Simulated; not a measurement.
## NbB3 (built on the sites of a database entry of TaGa3): phonons and vibrational spectra

Aim: the phonons of NbB3 (built on the sites of a database entry of TaGa3) at a cell relaxed beforehand at this level. After the zone centre comes a 2×2×2 q mesh on a 20×20×20 k mesh.

Calculated with an electronic-structure code; DFT PBE+D3(BJ), scalar-relativistic, plane waves, PAW.

The structure was built from a prototype and need not be the compound's stable phase.

## Step 1: The structure

It takes space group I4/mmm (No. 139, tetragonal). Conventional cell: a = 3.121 Å, b = 3.121 Å, c = 7.365 Å, α = 90.00°, β = 90.00°, γ = 90.00°. Nearest to Nb lie 12 B at 2.21 to 2.41 Å. Nearest to B lie 4 Nb at 2.21 Å. Nearest to B lie 8 B at 2.21 to 2.41 Å and 4 Nb at 2.41 Å. Farther neighbours are not listed.

## Step 2: Zone-centre response

The cell comes from relaxations at this level that are not shown. The zone centre comes first: it holds the modes that light can see, as far as symmetry allows. No field response is asked, since the mesh shows no gap.

File input.yaml:

```yaml
crystal:
  lattice:
    - [-1.5605918717, 1.5605918717, 3.6826816775]
    - [1.5605918717, -1.5605918717, 3.6826816775]
    - [1.5605918717, 1.5605918717, -3.6826816775]
  atoms:
    - { symbol: Nb, position: [0.0, 0.0, 0.0] }
    - { symbol: B, position: [0.5, 0.5, 0.0] }
    - { symbol: B, position: [0.75, 0.25, 0.5] }
    - { symbol: B, position: [0.25, 0.75, 0.5] }
kpoints:
  mp_grid: { grid: [20, 20, 20] }
hamiltonian:
  xc: pbe
  dispersion: d3bj
scf:
  occupations: { method: methfessel_paxton, width: 0.2 }
output:
  eigenvalues: true
phonons:
  method: dfpt
```

The run is started by

```sh
$ dft run input.yaml --threads 8 --pin off --max-ram 14336MiB --backend cpu --events-out ev --progress --plain --runs-dir out
```

Numbers of over 12 decimals in the logs are rounded to 6 here.

Log:

```text
zone centre: on kpoints.mp_grid the ground state, and the responses unless they are solved on pairs of k-points, stand on 1166 of the mesh's 8000 k-points, reduced under 4 symmetry operations, with k and −k counted as one. Each operation leaves every solved displacement unchanged or reverses it
Engine: dft, x86_64-unknown-linux-gnu
Pseudopotentials: kind: paw
Pseudopotential: Nb, paw, valence charge 13, recommended cutoff 420 eV (normal), Nb.paw
Pseudopotential: B, paw, valence charge 3, recommended cutoff 420 eV (normal), B.paw
Functional definition: PBE
  parameter kappa = 0.804
  parameter beta = 0.066725
  exchange = pbe_x(kappa = kappa, mu = beta*pi^2/3)
  correlation = pbe_c(beta = beta)
Crystal: 4 atoms, lattice volume = 35.876 Å³
Basis set: ecut = 420 eV, 713 PW (Γ), exchange–correlation on 60×60×60 points (8 copies of the dense FFT grid, shifted against one another)
Bands: 15, of which v1, the nominal top of the filled ones, is band 11 counted from 1 (10 counted from 0)
Symmetry: 16 space group operations
k-points: 1166 of 8000 (irreducible under 4 space group operations, time reversal used)
Non-local potential: Nb, projectors of the file, l = 0: 3, l = 1: 2, l = 2: 2, l = 3: 1
Non-local potential: B, projectors of the file, l = 0: 2, l = 1: 2, l = 2: 1
PAW form: soft (Blöchl's): semilocal exchange-correlation on the pseudo side does not see the compensation charge
PAW one-centre angular grid: Nb, 590 points (default); XC on 64 Gauss nodes
PAW one-centre angular grid: B, 110 points (default); XC on 64 Gauss nodes
Initial density: superposition of atomic densities (neutral atoms: chi_scale 0, normalization atom), corrected by the library's trained network
Initial wavefunctions: pseudopotential atomic-orbital guess
Functional: x = pbe(κ = 0.804, μ = 0.219515), c = pbe(β = 0.066725)
SCF iter   1: F=—  HF=-5020.176140 eV  |F-HF|=—  |Δ(HF+E_count)|=         —  Δρ=6.08e-3  dr2=1.14e-2  ethr=1.77e-3  ⟨swp⟩=5.5  Hψ=85819  notcnv=0
preconditioner: auto → Kerker (q_TF=auto, 2.515 Å⁻¹)  [metal: Δε(μ)=0.014 eV  Ē_g=8.239 eV  σ=0.200 eV  W_gap=0.06  n_scr=10 (ndim 8)  ℏωp=23.2 eV  f_vac=0.000  D(μ)=0.59/eV (n_scr^D=2)]
SCF iter   2: F=—  HF=-5020.174290 eV  |F-HF|=—  |Δ(HF+E_count)|=   1.85e-3  S|Δr|=    0.00e0  Δρ=3.40e-3  dr2=3.44e-3  ethr=5.19e-5  ⟨swp⟩=1.2  Hψ=27861  notcnv=0
SCF iter   3: F=—  HF=-5020.173500 eV  |F-HF|=—  |Δ(HF+E_count)|=   7.90e-4  S|Δr|=    0.00e0  Δρ=5.63e-4  dr2=1.06e-4  ethr=1.56e-5  ⟨swp⟩=2.5  Hψ=29447  notcnv=0
SCF iter   4: F=—  HF=-5020.173466 eV  |F-HF|=—  |Δ(HF+E_count)|=   3.38e-5  S|Δr|=    0.00e0  Δρ=1.11e-4  dr2=4.51e-6  ethr=4.84e-7  ⟨swp⟩=2.8  Hψ=29534  notcnv=0
SCF iter   5: F=—  HF=-5020.173466 eV  |F-HF|=—  |Δ(HF+E_count)|=   2.63e-7  S|Δr|=    0.00e0  Δρ=2.77e-5  dr2=1.84e-7  ethr=2.05e-8  ⟨swp⟩=2.6  Hψ=25789  notcnv=0
SCF iter   6: F=—  HF=-5020.173466 eV  |F-HF|=—  |Δ(HF+E_count)|=   5.76e-8  S|Δr|=    0.00e0  Δρ=4.26e-6  dr2=5.66e-9  ethr=8.35e-10  ⟨swp⟩=2.6  Hψ=27434  notcnv=0
SCF iter   7: F=—  HF=-5020.173466 eV  |F-HF|=—  |Δ(HF+E_count)|=  4.86e-10  S|Δr|=    0.00e0  Δρ=5.79e-7  dr2=5.67e-11  ethr=2.57e-11  ⟨swp⟩=2.6  Hψ=25929  notcnv=0
SCF iter   8: F=-5020.173466 eV  HF=-5020.173466 eV  |F-HF|=9.09e-13  |Δ(HF+E_count)|=  3.18e-11  S|Δr|=    0.00e0  Δρ=8.22e-8  dr2=1.36e-12  ethr=1.00e-12  ⟨swp⟩=5.0  Hψ=69364  notcnv=0
the search or the solves at the SCF's close seem to have found levels that the self-consistency loop had missed (the run counts 2). By its estimate they hold under 1e-12 electrons; where the run keeps them, the occupations were computed again with them
SCF 1 converged in 8 iterations: F = -5020.173466 eV  dr2 = 1.36e-12
  greatest PAW one-centre occupation: 0.998 electrons in one spin orbital (limit 2), on the Nb atom at site 0 (counted from 0), in its partial waves of l = 0
DFPT response loops at Γ: preconditioner auto → Kerker (q_TF=auto, 2.515 Å⁻¹) (partly filled bands, converged f_vac=0.000); β = 1.00, the filter's whole step (`scf.mixing.beta` (0.50) is not read by the response loops under this deck's `scf.mixing.preconditioner`; to damp them name `kerker` or `kerker_dos`, under which they read `scf.mixing.beta`, and type it under 1.00, their step now; both keys bind the ground state too); Broyden in place of MSR1
SCF converged after 8 iterations
Stability not checked: this state was not tested for a lower state beside it, because cold or Methfessel-Paxton smearing, or corrected tetrahedra, fill the levels in a way that the test cannot read (fill_not_monotonic; see scf.lower_state_search)
Free energy (F): -5020.173466 eV
Harris-Foulkes:  -5020.173466 eV  (|F-HF|=9.09e-13)
Internal energy: -5020.173861 eV  (E = F + TS)
E sigma→0 (E₀):  -5020.173565 eV
Entropy (-TS):   0.000395 eV (0.099 meV/atom)
Fermi energy:    15.989449 eV
Step filling:    the computed levels leave a gap of 0.0036 eV = 0.0 smearing widths at the electron count; against every level under it full and every level over it empty, smearing changes F+E_penalty+E_count by +0.082 meV and its σ→0 estimate by -0.017 meV
--- Per-component energies (eV) ---
  E_band       = -21.291838
  E_kinetic    = 538.216724
  E_local      = -838.128099  (includes V_loc(G=0)·N_el)
  E_nonlocal   = 154.408701
  E_hartree    = 284.247195
  E_xc         = -272.920514
  E_vxc        = -328.963748  (∫ρ·V_xc dr)
  E_paw        = -3308.796895  (= ΣΔE_a)
  E_vpaw       = -115.319803  (= ΣTr[D̂ρ^β])
  E_aug_tail   = 0.000002  (compensation charges beyond the density's cutoff)
  E_ewald      = -1575.698018
  E_disp       = -1.502955  (pairwise vdW)
  E_smearing   = 0.000395  (= −TS)
  E_closure    = -0.000000  (closes the sum)
  Σ components = -5020.173466   (vs F -5020.173466, Δ=0.00e0)
--- Band table (eV; the first three rows and the last of 1166) ---
  k-point 0: bands = [... 7 lower, 11.5634, 12.1902, 12.1902, 16.8740, 16.8740, 17.0103, 17.3901, 21.1606]
  k-point 1: bands = [... 7 lower, 11.5596, 11.9970, 12.4936, 15.6759, 17.0177, 17.2964, 18.5187, 20.6015]
  k-point 2: bands = [... 7 lower, 11.5251, 11.5593, 13.0103, 14.2837, 17.4262, 18.0442, 19.6902, 19.9654]
  k-point 1165: bands = [... 7 lower, 13.3990, 13.3990, 14.2794, 16.6493, 16.6493, 17.5092, 19.0692, 19.0692]
--- Phonons (Γ-DFPT): 6 representative perturbations + reference, on 1166 of 8000 k-points (Σ response iterations 18) ---
  k mesh reduced under 4 symmetry operations, with k and −k counted as one. Each operation leaves every solved displacement unchanged or reverses it
  ASR residual: 2.014e-5 → 0.000e0 eV/Å²; symmetrization residual: 3.689e-6 eV/Å²
  pairwise dispersion correction: d3bj (s6 = 1.0, s8 = 0.7875, a1 = 0.4289, a2_bohr = 4.4407), with the weights of each atom's references fixed at the reference crystal's, and the forces and stress that the weights' published response gives there kept as a pressure on the atom's counted neighbours (hamiltonian.dispersion)
  ASR residual per site (eV/Å²): 2.01e-5 9.25e-6 1.96e-5 1.96e-5
  Γ frequencies (cm⁻¹): -461.49 -297.65 -297.65 0.00 0.00 0.00 262.18 262.18 477.47 546.24 670.75 670.75
  non-analytic LO–TO correction: not included (Born effective charges unavailable; polar crystals: no LO–TO splitting at Γ)
```

Elapsed: 54 s, on 8 threads of Intel Xeon Platinum 8488C (Sapphire Rapids), shared host; peak memory 2.4 GiB.

In the SCF lines HF is the Harris–Foulkes energy and dr2 the Hartree energy of the density residual, in eV; the loop may stop once dr2 is under the threshold and the program's other checks hold. Hψ counts applications of the Hamiltonian.

This step gave:

```yaml
volume_per_atom: 8.969 Å³
gap_on_the_k_mesh: 0 eV
sum_rule_residual_before_enforcement: 2.01e-5 eV/Å²
point_group: 4/mmm
highest_optical_mode_at_the_zone_centre_no_lo_to_term: 670.8 cm⁻¹
lowest_optical_zone_centre_mode: -461.5 cm⁻¹
```

Patterns of degenerate modes are one choice out of their space. Modes at Γ, with each element's share of the kinetic energy (negative means imaginary):

```
mode  frequency (cm⁻¹)  symmetry  Nb %  B %
   1            -461.5       A2u     6   94
   2            -297.6        Eg     0  100
   3            -297.6        Eg     0  100
   4               0.0  acoustic    74   26
   5               0.0  acoustic    74   26
   6               0.0  acoustic    74   26
   7             262.2        Eu    11   89
   8             262.2        Eu    11   89
   9             477.5       A2u    20   80
  10             546.2       B1g     0  100
  11             670.8        Eu    15   85
  12             670.8        Eu    15   85
```

Displacements in mode 1 (-461.5 cm⁻¹), the largest set to 1:
```
Nb1  0.00  0.00 -0.08
B2   0.00  0.00  1.00
B3   0.00  0.00 -0.14
B4   0.00  0.00 -0.14
```

Displacements in mode 9 (477.5 cm⁻¹), the largest set to 1:
```
Nb1  0.00  0.00 -0.24
B2   0.00  0.00  0.09
B3   0.00  0.00  1.00
B4   0.00  0.00  1.00
```

Before it was imposed, the acoustic sum rule was missed by 2.0e-5 eV/Å². Small misses are needed for a sound result but don't prove that mesh and cutoff are converged. The lowest optical mode is imaginary, 461.5i cm⁻¹, so the energy falls along it.

[end of part 1 of 2]

[Logs are printed without paths, hosts, clocks, repeated set-up lines and the standing remarks that a program may print on its own settings, such as how far it seeks lower states.]

[Hosts, paths, dates, database ids (printed as entryN), source tags and the programs' standing remarks are cut or masked in the printed files.]
